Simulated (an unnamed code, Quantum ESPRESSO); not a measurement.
# Screening and band shifts of honeycomb PbTe, 1 layer, part 7 of 7

Aim: how honeycomb PbTe, 1 layer screens a field along its normal, and what the field does to its bands.

Quantum ESPRESSO 7.5; plane-wave DFT, vdW-DF-cx, GBRV ultrasoft pseudopotentials made under PBE; geometry and cross-check by the unnamed code with PAW datasets.

So far. Step 14 (Valence density): The density integrates to 20.000 electrons, as the 20 of the input ask. Step 19 (The same in the unnamed code: field 0.1 V/Å): At 0.1 V/Å the unnamed code's dipole is 0.1652 e Å against 0.1645 from pw.x, under another functional.

## (23) SCF with pw.x, with input_dft = pbe96

One more run, with a changed input.

f1.bad.in reads:

```
&control
  prefix = 'f1.bad'
  outdir = './out'
  pseudo_dir = './pseudo'
  calculation = 'scf'
  tprnfor = .true.
  tefield = .true.
  dipfield = .true.
/
&system
  ibrav = 0
  nat = 2
  ntyp = 2
  ecutwfc = 40
  ecutrho = 200
  input_dft = 'pbe96'
  occupations = 'smearing'
  smearing = 'fd'
  degauss = 0.004
  edir = 3
  emaxpos = 0.97
  eopreg = 0.04
  eamp = 0.00194469
/
&electrons
  conv_thr = 1e-09
  mixing_beta = 0.4
  electron_maxstep = 60
  mixing_mode = 'plain'
/
ATOMIC_SPECIES
  Te  127.6000  te_pbe_v1.uspp.F.UPF
  Pb  207.2000  pb_pbe_v1.uspp.F.UPF
CELL_PARAMETERS angstrom
  4.33985851211614 0.00000000000000 0.00000000000000
  -2.16992925605807 3.75842772032271 -0.00000000000000
  0.00000000000000 0.00000000000000 18.70000000000000
ATOMIC_POSITIONS crystal
  Te  0.666666666667 0.333333333333 0.455019670102
  Pb  0.333333333333 0.666666666667 0.544980329898
K_POINTS automatic
  6 6 1 0 0 0
```

Command:

```
> OMP_NUM_THREADS=1 mpirun -n 4 pw.x -nk 2 -in f1.bad.in > f1.bad.out
```

The log of the run:

```text
[banner, memory and clock lines left out]
Program PWSCF v.7.5 starts
[citation notice left out]

[...]
bravais-lattice index     =            0
     lattice parameter (alat)  =       8.2011  a.u.
     unit-cell volume          =    2058.3536 (a.u.)^3
     number of atoms/cell      =            2
     number of atomic types    =            2
     number of electrons       =        20.00
     number of Kohn-Sham states=           14
     kinetic-energy cutoff     =      40.0000  Ry
     charge density cutoff     =     200.0000  Ry
     scf convergence threshold =      1.0E-09
     mixing beta               =       0.4000
     number of iterations used =            8  plain     mixing
     Exchange-correlation= PBE96
                           (   0   0   3   4   0   0   0)

[...]
PseudoPot. # 1 for Te read from file:
     ./pseudo/te_pbe_v1.uspp.F.UPF
     Pseudo is Ultrasoft + core correction, Zval =  6.0
     Generated by new atomic code, or converted to UPF format
     Using radial grid of  891 points,  5 beta functions with:
                l(1) =   0
                l(2) =   0
                l(3) =   1
                l(4) =   1
                l(5) =   2
     Q(r) pseudized with  6 coefficients,  rinner =    1.800   1.800   1.800
                                                       1.800   1.800

     PseudoPot. # 2 for Pb read from file:
     ./pseudo/pb_pbe_v1.uspp.F.UPF
     Pseudo is Ultrasoft + core correction, Zval = 14.0
     Generated by new atomic code, or converted to UPF format
     Using radial grid of  899 points,  6 beta functions with:
                l(1) =   0
                l(2) =   0
                l(3) =   1
                l(4) =   1
                l(5) =   2
                l(6) =   2
     Q(r) pseudized with  6 coefficients,  rinner =    1.000   1.000   1.000
                                                       1.000   1.000

     atomic species   valence    mass     pseudopotential
     Te                6.00   127.60000     Te( 1.00)
     Pb               14.00   207.20000     Pb( 1.00)

     No symmetry found

[...]
number of k points=    20  Fermi-Dirac smearing, width (Ry)=  0.0040
[...]
Dense  grid:    98367 G-vectors     FFT dimensions: (  40,  40, 160)

     Smooth grid:    70523 G-vectors     FFT dimensions: (  36,  36, 144)

     Check: negative core charge=   -0.000003

     Initial potential from superposition of free atoms

     starting charge      19.9974, renormalised to      20.0000

     negative rho (up, down):  1.770E-02 0.000E+00

     Adding external electric field

     Computed dipole along edir(3) :
        Dipole                0.0018 Ry au,          0.0045 Debye
        Dipole field          0.0000 Ry au,

        E field amplitude [Ha a.u.]:  1.9447E-03
        Potential amp.        0.1312 Ry
        Total length         33.9244 bohr

     Starting wfcs are   13 randomized atomic wfcs +    1 random wfcs

     Self-consistent Calculation

     iteration #  1     ecut=    40.00 Ry     beta= 0.40
     Davidson diagonalization with overlap
     ethr =  1.00E-02,  avg # of iterations = 10.8

     negative rho (up, down):  9.801E-03 0.000E+00

     Adding external electric field

     Computed dipole along edir(3) :
        Dipole                9.5793 Ry au,         24.3483 Debye
        Dipole field          0.0585 Ry au,

        E field amplitude [Ha a.u.]:  1.9447E-03
        Potential amp.       -3.8360 Ry
        Total length         33.9244 bohr

     total energy              =     -84.21457053 Ry
     estimated scf accuracy    <      52.56076464 Ry

     iteration #  2     ecut=    40.00 Ry     beta= 0.40
[...]
negative rho (up, down):  1.540E-02 0.000E+00

[...]
Dipole                3.5671 Ry au,          9.0668 Debye
[...]
E field amplitude [Ha a.u.]:  1.9447E-03
[...]
total energy              =    -115.65001810 Ry
     estimated scf accuracy    <      27.31609431 Ry

     iteration #  3     ecut=    40.00 Ry     beta= 0.40
[...]
negative rho (up, down):  1.446E-02 0.000E+00

[...]
Dipole                3.9375 Ry au,         10.0081 Debye
[...]
E field amplitude [Ha a.u.]:  1.9447E-03
[...]
total energy              =    -116.69322294 Ry
     estimated scf accuracy    <       5.39788787 Ry

     iteration #  4     ecut=    40.00 Ry     beta= 0.40
[...]
negative rho (up, down):  1.391E-02 0.000E+00

[...]
Dipole                2.8426 Ry au,          7.2252 Debye
[...]
E field amplitude [Ha a.u.]:  1.9447E-03
[...]
total energy              =    -115.97065556 Ry
     estimated scf accuracy    <       3.57991532 Ry

     iteration #  5     ecut=    40.00 Ry     beta= 0.40
[...]
negative rho (up, down):  1.329E-02 0.000E+00

[...]
Dipole                2.8120 Ry au,          7.1473 Debye
[...]
E field amplitude [Ha a.u.]:  1.9447E-03
[...]
total energy              =    -115.78470462 Ry
     estimated scf accuracy    <       1.69978777 Ry

     iteration #  6     ecut=    40.00 Ry     beta= 0.40
[...]
negative rho (up, down):  1.241E-02 0.000E+00

[...]
Dipole                1.6655 Ry au,          4.2333 Debye
[...]
E field amplitude [Ha a.u.]:  1.9447E-03
[...]
total energy              =    -115.16018445 Ry
     estimated scf accuracy    <       1.88899960 Ry

[...]
iteration # 34     ecut=    40.00 Ry     beta= 0.40
[...]
negative rho (up, down):  1.094E-02 0.000E+00

[...]
Dipole                0.1711 Ry au,          0.4350 Debye
[...]
E field amplitude [Ha a.u.]:  1.9447E-03
[...]
total energy              =    -114.90241276 Ry
     estimated scf accuracy    <          9.5E-09 Ry

     iteration # 35     ecut=    40.00 Ry     beta= 0.40
[...]
negative rho (up, down):  1.094E-02 0.000E+00

[...]
Dipole                0.1709 Ry au,          0.4343 Debye
[...]
E field amplitude [Ha a.u.]:  1.9447E-03
[...]
total energy              =    -114.90241277 Ry
     estimated scf accuracy    <       0.00000001 Ry

     iteration # 36     ecut=    40.00 Ry     beta= 0.40
[...]
negative rho (up, down):  1.094E-02 0.000E+00

[...]
Dipole                0.1710 Ry au,          0.4347 Debye
[...]
E field amplitude [Ha a.u.]:  1.9447E-03
[...]
total energy              =    -114.90241279 Ry
     estimated scf accuracy    <          5.4E-09 Ry

     iteration # 37     ecut=    40.00 Ry     beta= 0.40
[...]
negative rho (up, down):  1.094E-02 0.000E+00

[...]
Dipole                0.1708 Ry au,          0.4342 Debye
[...]
E field amplitude [Ha a.u.]:  1.9447E-03
[...]
End of self-consistent calculation

          k = 0.0000 0.0000 0.0000 (  8849 PWs)   bands (ev):

    -6.6595  -5.4332  -5.4332  -5.3096  -5.2651  -5.2651  -1.5761   3.1038
     4.2870   4.2870   4.4192   4.4619   5.3717   6.0267

          k = 0.0000 0.1925 0.0000 (  8788 PWs)   bands (ev):

    -6.5070  -5.4025  -5.3992  -5.2964  -5.2664  -5.2169  -1.5394   2.4177
     3.3902   3.8083   4.6998   4.9962   5.6140   6.2921

[...]
the Fermi energy is     4.3610 ev

!    total energy              =    -114.90241279 Ry
     estimated scf accuracy    <          5.2E-10 Ry
     smearing contrib. (-TS)   =      -0.00047051 Ry
     internal energy E=F+TS    =    -114.90194228 Ry

     The total energy is F=E-TS. E is the sum of the following terms:
     one-electron contribution =    -382.76792352 Ry
     hartree contribution      =     189.29297316 Ry
     xc contribution           =      -0.65638904 Ry
     ewald contribution        =      79.22988341 Ry
     electric field correction =      -0.00048628 Ry

     convergence has been achieved in  37 iterations

     negative rho (up, down):  1.094E-02 0.000E+00

     Forces acting on atoms (cartesian axes, Ry/au):

     atom    1 type  1   force =    -0.00000010   -0.00000007   -0.22310979
     atom    2 type  2   force =     0.00000010    0.00000007    0.22310979

     Total force =     0.315525     Total SCF correction =     0.000008

[...]
```

Residual by cycle:

cycle, log10 residual and a bar from the least value:
```
        1        1.7 ##############################
        4        0.6 ###########################
        8       -0.3 #########################
       11        0.5 ###########################
       14        0.9 ############################
       17        1.6 ##############################
       21       -2.0 ####################
       24       -3.4 ################
       27       -3.1 #################
       30       -4.0 ##############
       34       -8.0 ###
       37       -9.3
```

The cycle converged. A setting was moved off its sound value on purpose, so this run is a test.

The fault put into the input: a functional name that isn't on the program's list (system.input_dft = "pbe96").

Beside the run it was changed from:

```csv
quantity,this run,unchanged run,difference
dipole along the normal (e·Å),0.09040,0.1645,-0.074
free energy (eV),-1563.327,-2587.996,1025
SCF iterations,37,11,
```

The free energy moves by +5.1e+05 meV an atom.

This run starts from superposed atoms, the unchanged one from a saved density, so their iteration counts don't compare.

The physical values in this table move by up to 45 %.

## (24) Worked from the printed numbers

α = Δp/E = (0.16454 − (0.12406)) e Å / 0.1 V/Å = 0.4047 e Å²/V; times e/(4πε₀) = 14.40 V Å this is 5.828 Å³. With A = 16.311 Å², 4πα/A = 4.490 Å.

## (25) Outcome

```yaml
polarisability_along_the_normal_a_cell: 5.83 Å³
sheet_polarisability_4pi_alpha_a: 4.49 Å
dipole_without_a_field: 0.124 e·Å
kohn_sham_ionisation_potential_upper_face: 4.43 eV
gap_along_the_path_at_0_v_a: 1.57 eV
gap_along_the_path_at_0p2_v_a: 1.63 eV
gap_along_the_path_at_minus_0p2_v_a: 1.51 eV
```

**Reading.** The sheet answers a field with a polarisability of 5.83 Å³ a cell, or 4πα/A = 4.49 Å (vdW-DF-cx, GBRV ultrasoft (made under PBE)). In pw.x the dipole follows the field linearly over the range tried. A perfect conductor 4.49 Å thick would screen alike; the outer atoms lie 1.68 Å apart. At 0.1 V/Å the sheet takes 0.449 eV off the potential drop. At 0.2 V/Å the gap along the path goes from 1.57 to 1.63 eV. Quantum ESPRESSO and the unnamed code give 5.833 and 5.820 Å³ for the polarisability (pw.x from 0 and 0.1 V/Å, the unnamed code from ±0.1 V/Å, under PBE), which agree. The ions stay at their zero-field places, so this is the electrons' response alone. Semilocal gaps are too small, and in strong fields empty levels can belong to the vacuum. Spin-orbit coupling is left out; depending on the atoms that carry the levels of interest, it can split and shift them by tenths of an eV to an eV or more.

[Logs are printed without paths, hosts, clocks, repeated set-up lines and the standing remarks that a program may print on its own settings, such as how far it seeks lower states.]

[Hosts, paths, dates, database ids (printed as entryN), source tags and the programs' standing remarks are cut or masked in the printed files.]

[Maps of the electrostatic potential energy from the unnamed code leave out the sawtooth potential of an applied field or a dipole correction, so their vacuum need not be flat; planar profiles and work functions include it.]
